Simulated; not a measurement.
# ScAs (model cell, started as CsCl type): following an unstable mode, part 2 of 3

Aim: this structure of ScAs (model cell, started as CsCl type) is to be tested for unstable modes, and one is followed downhill.

DFT PBE, scalar-relativistic, plane waves, PAW; PAW set soft_1.

So far, highest frequency on the path or at a solved wavevector (cm⁻¹): step 2 (phonons on a q mesh) 202. Also lowest frequency on the path (cm⁻¹): step 2 -139.

The structure was built from a prototype and need not be the compound's stable phase.

## 5. Energy along the mode, all amplitudes (two of the runs are shown above)

An imaginary frequency means negative curvature, so the energy should fall and then rise again as anharmonic terms take over.

Numbers from this step:

```
depth at the lowest point sampled  : 27.55 meV/atom
largest atomic shift at that point : 0.32 Å
```

The energy from the parent by largest atomic shift:

```tsv
largest atomic shift (Å)	energy from the parent (meV/atom)
0.000	0
0.040	-1.30
0.080	-4.76
0.140	-11.9
0.220	-21.3
0.320	-27.5
0.450	-16.3
0.600	41.3
```

Displacement at unit largest shift by atom:

```tsv
atom	x (Å)	y (Å)	z (Å)	size
Sc1	0.931	0.365	0.000	1.000
Sc2	-0.931	-0.365	0.000	1.000
As3	0.000	0.000	0.000	0.000
As4	0.000	0.000	0.000	0.000
```

The lowest of the steps tried is at 0.32 Å, 27.5 meV/atom below the parent; the bottom of the well need not coincide with a step.

## 6. Relaxation from the frozen mode

Starting from the lowest point found, all atoms and the cell are let go, so that strain and other modes of the same symmetry can join in.

Contents of input.yaml:

```yaml
crystal:
  lattice:
    - [3.3902362257, 0.0, 0.0]
    - [0.0, 3.3902362257, 0.0]
    - [0.0, 0.0, 6.7804724514]
  atoms:
    - { symbol: Sc, position: [0.0878724313, 0.0344624878, 0.0] }
    - { symbol: Sc, position: [-0.0878724313, -0.0344624878, 0.5] }
    - { symbol: As, position: [0.5, 0.5, 0.25] }
    - { symbol: As, position: [0.5, 0.5, 0.75] }
kpoints:
  mp_grid: { grid: [12, 12, 6] }
hamiltonian:
  xc: pbe
  pseudopotentials: { kind: paw, paw: { folder: soft_1 } }
scf:
  occupations: { method: methfessel_paxton, width: 0.2 }
output:
  forces: true
  stress: true
  eigenvalues: true
relax:
  adjacent_minimum: "off"
  f_tol: 0.002
  max_steps: 120
  cell: { stress_tol: 0.03 }
```

On the command line:

```bash
$ dft run input.yaml --threads 4 --pin off --max-ram 10240MiB --backend cpu --events-out ev --progress --plain --runs-dir out
```

Numbers of over 12 decimals in the logs are rounded to 6 here.

The log of the run:

```text
[...]
Crystal: 4 atoms, lattice volume = 77.933 Å³
Basis set: ecut = 420 eV, 1507 PW (Γ), exchange–correlation on 48×48×96 points (8 copies of the dense FFT grid, shifted against one another)
Bands: 32, of which v1, the nominal top of the filled ones, is band 26 counted from 1 (25 counted from 0)
Symmetry: 4 space group operations
[...]
k-points: 296 of 864
[...]
SCF iter   1: F=—  HF=-13988.325002 eV  |F-HF|=—  |Δ(HF+E_count)|=         —  Δρ=5.03e-2  dr2=3.18e0  ethr=3.10e-3  ⟨swp⟩=5.1  Hψ=30684  notcnv=0
[...]
SCF iter   8: F=-13987.586522 eV  HF=-13987.586522 eV  |F-HF|=1.22e-8  |Δ(HF+E_count)|=   1.92e-7  S|Δr|=    0.00e0  Δρ=8.27e-6  dr2=4.52e-8  ethr=1.92e-10  ⟨swp⟩=5.7  Hψ=42036  notcnv=0
SCF 1 converged in 8 iterations: F = -13987.586522 eV  dr2 = 4.52e-8
[...]
relax step   1: F+E_penalty+E_count = -13987.58652209 eV  Δ(F+E_penalty+E_count) = +0.000e0 eV  max|allowed force component| = 2.996e-2 eV/Å  Δτ_max = 0.0000 Å  P = +1.413 GPa  Ω = 77.933 Å³  (8 SCF iters, dr2 threshold 1.00e-7 eV, accepted)
Crystal: 4 atoms, lattice volume = 81.220 Å³
Basis set: ecut = 420 eV, 1573 PW (Γ), exchange–correlation on 48×48×96 points (8 copies of the dense FFT grid, shifted against one another)
[...]
SCF iter   7: F=-13987.618282 eV  HF=-13987.618282 eV  |F-HF|=2.12e-8  |Δ(HF+E_count)|=   1.82e-7  S|Δr|=    0.00e0  Δρ=9.55e-6  dr2=4.32e-8  ethr=7.69e-10  ⟨swp⟩=6.8  Hψ=44989  notcnv=0
SCF 2 converged in 7 iterations: F = -13987.618282 eV  dr2 = 4.32e-8
relax step   2: F+E_penalty+E_count = -13987.61828174 eV  Δ(F+E_penalty+E_count) = -3.176e-2 eV  max|allowed force component| = 1.950e-1 eV/Å  Δτ_max = 0.0543 Å  P = -1.934 GPa  Ω = 81.220 Å³  energy of the carried Pulay correction = -3.202e-4 eV  (7 SCF iters, dr2 threshold 4.00e-7 eV, accepted)
Crystal: 4 atoms, lattice volume = 80.336 Å³
Basis set: ecut = 420 eV, 1555 PW (Γ), exchange–correlation on 48×48×96 points (8 copies of the dense FFT grid, shifted against one another)
[...]
SCF iter   6: F=-13987.648812 eV  HF=-13987.648813 eV  |F-HF|=8.88e-8  |Δ(HF+E_count)|=   1.63e-7  S|Δr|=    0.00e0  Δρ=2.25e-5  dr2=3.08e-7  ethr=7.69e-10  ⟨swp⟩=4.9  Hψ=48579  notcnv=0
SCF 3 converged in 6 iterations: F = -13987.648812 eV  dr2 = 3.08e-7
[...]
relax step   3: F+E_penalty+E_count = -13987.64881245 eV  Δ(F+E_penalty+E_count) = -3.053e-2 eV  max|allowed force component| = 1.659e-1 eV/Å  Δτ_max = 0.0234 Å  P = -1.099 GPa  Ω = 80.336 Å³  energy of the carried Pulay correction = -2.354e-4 eV  (6 SCF iters, dr2 threshold 4.00e-7 eV, accepted)
[... from here on, the SCF cycles and remarks between the steps are left out ...]
relax step   4: F+E_penalty+E_count = -13987.70511113 eV  Δ(F+E_penalty+E_count) = -5.630e-2 eV  max|allowed force component| = 1.716e-1 eV/Å  Δτ_max = 0.0936 Å  P = +0.595 GPa  Ω = 78.596 Å³  energy of the carried Pulay correction = -6.566e-5 eV  (7 SCF iters, dr2 threshold 4.00e-7 eV, accepted)
relax step   5: F+E_penalty+E_count = -13987.72952038 eV  Δ(F+E_penalty+E_count) = -2.441e-2 eV  max|allowed force component| = 1.104e-1 eV/Å  Δτ_max = 0.0276 Å  P = +1.706 GPa  Ω = 77.767 Å³  energy of the carried Pulay correction = +1.647e-5 eV  (7 SCF iters, dr2 threshold 4.00e-7 eV, accepted)
relax step   6: F+E_penalty+E_count = -13987.79822319 eV  Δ(F+E_penalty+E_count) = -6.870e-2 eV  max|allowed force component| = 1.899e-1 eV/Å  Δτ_max = 0.0438 Å  P = +1.856 GPa  Ω = 77.784 Å³  energy of the carried Pulay correction = +1.481e-5 eV  (7 SCF iters, dr2 threshold 4.00e-7 eV, accepted)
relax step   7: F+E_penalty+E_count = -13987.88293394 eV  Δ(F+E_penalty+E_count) = -8.471e-2 eV  max|allowed force component| = 3.447e-1 eV/Å  Δτ_max = 0.0406 Å  P = +1.847 GPa  Ω = 78.572 Å³  energy of the carried Pulay correction = -6.329e-5 eV  (8 SCF iters, dr2 threshold 4.00e-7 eV, accepted)
relax step   8: F+E_penalty+E_count = -13988.01713851 eV  Δ(F+E_penalty+E_count) = -1.342e-1 eV  max|allowed force component| = 4.505e-1 eV/Å  Δτ_max = 0.0744 Å  P = +1.681 GPa  Ω = 79.392 Å³  energy of the carried Pulay correction = -1.437e-4 eV  (8 SCF iters, dr2 threshold 4.00e-7 eV, accepted)
relax step   9: F+E_penalty+E_count = -13988.18137225 eV  Δ(F+E_penalty+E_count) = -1.642e-1 eV  max|allowed force component| = 4.721e-1 eV/Å  Δτ_max = 0.0875 Å  P = +1.405 GPa  Ω = 80.339 Å³  energy of the carried Pulay correction = -2.356e-4 eV  (8 SCF iters, dr2 threshold 4.00e-7 eV, accepted)
relax step  10: F+E_penalty+E_count = -13988.34032184 eV  Δ(F+E_penalty+E_count) = -1.589e-1 eV  max|allowed force component| = 3.745e-1 eV/Å  Δτ_max = 0.0999 Å  P = +0.935 GPa  Ω = 81.128 Å³  energy of the carried Pulay correction = -3.114e-4 eV  (8 SCF iters, dr2 threshold 4.00e-7 eV, accepted)
relax step  11: F+E_penalty+E_count = -13988.43872533 eV  Δ(F+E_penalty+E_count) = -9.840e-2 eV  max|allowed force component| = 1.179e-1 eV/Å  Δτ_max = 0.1420 Å  P = -0.829 GPa  Ω = 82.639 Å³  energy of the carried Pulay correction = -4.542e-4 eV  (8 SCF iters, dr2 threshold 4.00e-7 eV, accepted)
relax step  12: F+E_penalty+E_count = -13988.45518947 eV  Δ(F+E_penalty+E_count) = -1.646e-2 eV  max|allowed force component| = 5.992e-2 eV/Å  Δτ_max = 0.0138 Å  P = -0.756 GPa  Ω = 82.177 Å³  energy of the carried Pulay correction = -4.108e-4 eV  (7 SCF iters, dr2 threshold 4.00e-7 eV, accepted)
relax step  13: F+E_penalty+E_count = -13988.46681632 eV  Δ(F+E_penalty+E_count) = -1.163e-2 eV  max|allowed force component| = 9.840e-3 eV/Å  Δτ_max = 0.0060 Å  P = -0.122 GPa  Ω = 81.057 Å³  energy of the carried Pulay correction = -3.046e-4 eV  (7 SCF iters, dr2 threshold 4.00e-7 eV, accepted)
relax step  14: F+E_penalty+E_count = -13988.46773464 eV  Δ(F+E_penalty+E_count) = -9.183e-4 eV  max|allowed force component| = 7.311e-3 eV/Å  Δτ_max = 0.0001 Å  P = -0.034 GPa  Ω = 80.745 Å³  energy of the carried Pulay correction = -2.747e-4 eV  (6 SCF iters, dr2 threshold 3.23e-7 eV, accepted)
relax step  15: F+E_penalty+E_count = -13988.46778155 eV  Δ(F+E_penalty+E_count) = -4.691e-5 eV  max|allowed force component| = 1.467e-3 eV/Å  Δτ_max = 0.0020 Å  P = +0.016 GPa  Ω = 80.742 Å³  energy of the carried Pulay correction = -2.743e-4 eV  (6 SCF iters, dr2 threshold 1.48e-8 eV, accepted)
relax step  16: F+E_penalty+E_count = -13988.46778369 eV  Δ(F+E_penalty+E_count) = -2.141e-6 eV  max|allowed force component| = 1.400e-5 eV/Å  Δτ_max = 0.0004 Å  P = +0.001 GPa  Ω = 80.749 Å³  energy of the carried Pulay correction = -2.751e-4 eV  (4 SCF iters, dr2 threshold 2.71e-9 eV, accepted)
relax step  17: F+E_penalty+E_count = -13988.63244132 eV  Δ(F+E_penalty+E_count) = -1.647e-1 eV  max|allowed force component| = 7.066e-3 eV/Å  Δτ_max = 0.0000 Å  P = +2.182 GPa  Ω = 80.749 Å³  stress off target by 6.08e0 GPa  SCF on the basis re-selected at this cell (its energy is not comparable with the rows above)  (9 SCF iters)
relax step  18: F+E_penalty+E_count = -13988.71715682 eV  Δ(F+E_penalty+E_count) = -8.472e-2 eV  max|allowed force component| = 4.589e-4 eV/Å  Δτ_max = 0.0251 Å  P = +1.056 GPa  Ω = 81.538 Å³  energy of the carried Pulay correction = -8.724e-5 eV  (7 SCF iters, dr2 threshold 4.00e-7 eV, accepted)
relax step  19: F+E_penalty+E_count = -13988.75021671 eV  Δ(F+E_penalty+E_count) = -3.306e-2 eV  max|allowed force component| = 8.890e-4 eV/Å  Δτ_max = 0.0162 Å  P = -0.049 GPa  Ω = 82.146 Å³  energy of the carried Pulay correction = -1.586e-4 eV  (7 SCF iters, dr2 threshold 4.00e-7 eV, accepted)
relax step  20: F+E_penalty+E_count = -13988.74667916 eV  Δ(F+E_penalty+E_count) = +3.538e-3 eV  max|allowed force component| = 4.405e-3 eV/Å  Δτ_max = 0.0016 Å  P = +0.226 GPa  Ω = 81.528 Å³  energy of the carried Pulay correction = -1.126e-4 eV  (7 SCF iters, dr2 threshold 4.00e-7 eV, rejected (line search))
relax step  21: F+E_penalty+E_count = -13988.75450192 eV  Δ(F+E_penalty+E_count) = -4.285e-3 eV  max|allowed force component| = 3.723e-4 eV/Å  Δτ_max = 0.0006 Å  P = +0.058 GPa  Ω = 81.830 Å³  energy of the carried Pulay correction = -1.342e-4 eV  (10 SCF iters, accepted)
relax step  22: F+E_penalty+E_count = -13988.75454406 eV  Δ(F+E_penalty+E_count) = -4.215e-5 eV  max|allowed force component| = 1.468e-4 eV/Å  Δτ_max = 0.0001 Å  P = +0.027 GPa  Ω = 81.846 Å³  energy of the carried Pulay correction = -1.362e-4 eV  (5 SCF iters, dr2 threshold 2.60e-8 eV, accepted)
relax step  23: F+E_penalty+E_count = -13988.75518383 eV  Δ(F+E_penalty+E_count) = -6.398e-4 eV  max|allowed force component| = 6.736e-5 eV/Å  Δτ_max = 0.0000 Å  P = +0.043 GPa  Ω = 81.846 Å³  stress off target by 7.12e-2 GPa  SCF on the basis re-selected at this cell (its energy is not comparable with the rows above)  (7 SCF iters)
relax step  24: F+E_penalty+E_count = -13988.75518942 eV  Δ(F+E_penalty+E_count) = -5.583e-6 eV  max|allowed force component| = 5.729e-5 eV/Å  Δτ_max = 0.0002 Å  P = +0.003 GPa  Ω = 81.883 Å³  energy of the carried Pulay correction = -3.434e-6 eV  (4 SCF iters, dr2 threshold 1.27e-8 eV, accepted)
[...]
SCF iter   5: F=-13988.755194 eV  HF=-13988.755194 eV  |F-HF|=3.64e-12  |Δ(HF+E_count)|=  7.28e-12  S|Δr|=    0.00e0  Δρ=6.00e-8  dr2=1.77e-12  ethr=1.00e-12  ⟨swp⟩=5.1  Hψ=36795  notcnv=0
SCF 25 converged in 5 iterations: F = -13988.755194 eV  dr2 = 1.77e-12
relax step  25: F+E_penalty+E_count = -13988.75519352 eV  Δ(F+E_penalty+E_count) = -4.099e-6 eV  max|allowed force component| = 6.618e-5 eV/Å  Δτ_max = 0.0000 Å  P = +0.003 GPa  Ω = 81.883 Å³  stress off target by 4.39e-3 GPa  SCF on the basis re-selected at this cell (its energy is not comparable with the rows above)  (5 SCF iters)
[...]
SCF converged after 5 iterations
[...]
Free energy (F): -13988.755194 eV
[...]
Internal energy: -13988.757929 eV  (E = F + TS)
E sigma→0 (E₀):  -13988.755877 eV
Entropy (-TS):   0.002735 eV (0.684 meV/atom)
Fermi energy:    11.496221 eV
[...]
--- Forces (eV/Å), atoms counted from 1 ---
  atom   1  Sc     0.00006578     0.00006618     0.00000000
  atom   2  Sc    -0.00006578    -0.00006618     0.00000000
  atom   3  As     0.00000000     0.00000000     0.00000000
  atom   4  As     0.00000000     0.00000000    -0.00000000
  max |Σ_I F_I| component: 1.36e-20 eV/Å
--- Stress (GPa, compression-positive) ---
        0.003108       0.001283       0.000000
        0.001283       0.003103       0.000000
        0.000000       0.000000       0.001611
  P = ⅓ Tr σ = 0.0026 GPa (0.026 kbar)
--- Band table (eV; the first three rows and the last of 296) ---
  k-point 0: bands = [... 22 lower, 8.5453, 10.3389, 10.3392, 11.7521, 11.8788, 11.8790, 11.9817, 11.9817, ... 2 higher]
  k-point 1: bands = [... 22 lower, 8.6064, 10.0446, 10.0449, 11.4873, 12.0993, 12.0993, 12.2346, 12.2348, ... 2 higher]
  k-point 2: bands = [... 22 lower, 8.7925, 9.5447, 9.5450, 10.2558, 12.4253, 12.4254, 12.7971, 12.7973, ... 2 higher]
  k-point 295: bands = [... 22 lower, 8.9161, 8.9161, 8.9559, 8.9559, 11.9780, 11.9780, 13.0165, 13.0165, ... 2 higher]
--- Relaxed structure (22 steps of the walk, 21 accepted, 3 SCFs on fresh bases) ---
  F+E_penalty+E_count = -13988.75519352 eV   max|allowed force component| = 6.618e-5 eV/Å   (the final SCF, on the basis selected at the relaxed cell)
  cell:  # Å, volume = 81.8832 Å³
    - [3.862628, 1.034925, 0.0]
    - [1.034925, 3.862629, 0.0]
    - [0.0, 0.0, 5.912646]
  atoms:
    - { symbol: Sc, position: [0.166662, 0.166662, 0] }
    - { symbol: Sc, position: [-0.166662, -0.166662, 0.500000] }
    - { symbol: As, position: [0.5, 0.500000, 0.250000] }
    - { symbol: As, position: [0.5, 0.500000, 0.750000] }
```

Run time: 4 min. Hardware: 4 threads of Arm Neoverse V2, shared host; peak memory 0.84 GiB; 16 min of CPU time.

Relaxation path (22 of 25):

```tsv
step	energy less that of the first step (eV)	largest force component (eV/Å)	pressure (GPa)	volume (Å³)
1	0.0000	0.0300	1.41	77.93
2	-0.0318	0.1950	-1.93	81.22
3	-0.0623	0.1659	-1.10	80.34
4	-0.1186	0.1716	0.59	78.60
6	-0.2117	0.1899	1.86	77.78
7	-0.2964	0.3447	1.85	78.57
8	-0.4306	0.4505	1.68	79.39
9	-0.5948	0.4721	1.41	80.34
10	-0.7538	0.3745	0.93	81.13
11	-0.8522	0.1179	-0.83	82.64
12	-0.8687	0.0599	-0.76	82.18
14	-0.8812	0.0073	-0.03	80.75
15	-0.8813	0.0015	0.02	80.74
16	-0.8813	0.0000	0.00	80.75
17*	-1.0459	0.0071	2.18	80.75
18	-1.1306	0.0005	1.06	81.54
19	-1.1637	0.0009	-0.05	82.15
20	-1.1602	0.0044	0.23	81.53
22	-1.1680	0.0001	0.03	81.85
23*	-1.1687	0.0001	0.04	81.85
24	-1.1687	0.0001	0.00	81.88
25*	-1.1687	0.0001	0.00	81.88
```

Relaxation steps marked * repeat the geometry before them on a plane-wave basis chosen anew for their cell, so energy and pressure can jump there. Other such steps can lie between the rows shown. Relaxation step 20 was tried and not accepted.

The run keeps the 4 symmetry operations that it works with, so distortions that break them were not tested.

```tsv
cell as run	before	after	change
a (Å)	3.390	3.999	+18.0 %
b (Å)	3.390	3.999	+18.0 %
c (Å)	6.780	5.913	-12.8 %
γ (°)	90.00	60.00	-33.3 %
volume (Å³/atom)	19.48	20.47	+5.1 %
```

The atoms that moved most (Å, as changes of fractional coordinates times the final cell):

```tsv
atom	dx	dy	dz	length
Sc1	0.441	0.592	0.000	0.738
Sc2	-0.441	-0.592	0.000	0.738
```

The relaxed structure:

```xyz
4
Lattice="3.8626 1.0349 0.0000 1.0349 3.8626 0.0000 0.0000 0.0000 5.9126" Properties=species:S:1:pos:R:3 pbc="T T T"
Sc    0.8162    0.8162    0.0000
Sc   -0.8162   -0.8162    2.9563
As    2.4488    2.4488    1.4782
As    2.4488    2.4488    4.4345
```

Numbers from this step:

```
pressure        : 0.002607 GPa
volume per atom : 20.47 Å³
```

The distorted start has space group P2_1/m; the relaxation ends in P6_3/mmc.

## 7. The new phase in its own primitive cell

The relaxed structure is symmetrised, reduced to its primitive cell and relaxed tightly, as its phonons need.

input.yaml, the sections that differ from step 6:

```yaml
crystal:
  lattice:
    - [3.998923714, 0.0, 0.0]
    - [-1.999461857, 3.4631695241, 0.0]
    - [0.0, 0.0, 5.9126461155]
  atoms:
    - { symbol: Sc, position: [0.3333333333, 0.6666666667, 0.75] }
    - { symbol: Sc, position: [0.6666666667, 0.3333333333, 0.25] }
    - { symbol: As, position: [0.0, 0.0, 0.0] }
    - { symbol: As, position: [0.0, 0.0, 0.5] }
kpoints:
  mp_grid: { grid: [12, 12, 8] }
relax:
  adjacent_minimum: "off"
  f_tol: 0.001
  max_steps: 60
  cell: { stress_tol: 0.01 }
# hamiltonian, scf, output: as in step 6
```

The log of the run:

```text
[...]
Crystal: 4 atoms, lattice volume = 81.884 Å³
Basis set: ecut = 420 eV, 1615 PW (Γ), exchange–correlation on 54×54×80 points (8 copies of the dense FFT grid, shifted against one another)
Bands: 32, of which v1, the nominal top of the filled ones, is band 26 counted from 1 (25 counted from 0)
Symmetry: 24 space group operations
[...]
k-points: 95 of 1152
[...]
--- Relaxed structure (4 steps of the walk, 4 accepted, 1 SCFs on fresh bases) ---
[...]
cell:  # Å, volume = 82.0529 Å³
    - [3.981939, 0.0, 0.0]
    - [-1.990969, 3.448460, 0.0]
    - [0.0, 0.0, 5.975502]
  atoms:
    - { symbol: Sc, position: [0.333333, 0.666667, 0.75] }
    - { symbol: Sc, position: [0.666667, 0.333333, 0.250000] }
    - { symbol: As, position: [0, 0, 0] }
    - { symbol: As, position: [0, 0, 0.500000] }
[key lines of the parts left out:]
SCF converged after 6 iterations
Free energy (F): -13988.765878 eV
Fermi energy:    11.409292 eV
P = ⅓ Tr σ = 0.0016 GPa (0.016 kbar)
```

Elapsed: 13 s, on 4 threads; peak memory 0.52 GiB.

[end of part 2 of 3]

[Logs are printed without paths, hosts, clocks, repeated set-up lines and the standing remarks that a program may print on its own settings, such as how far it seeks lower states.]

[Hosts, paths, dates, database ids (printed as entryN), source tags and the programs' standing remarks are cut or masked in the printed files.]
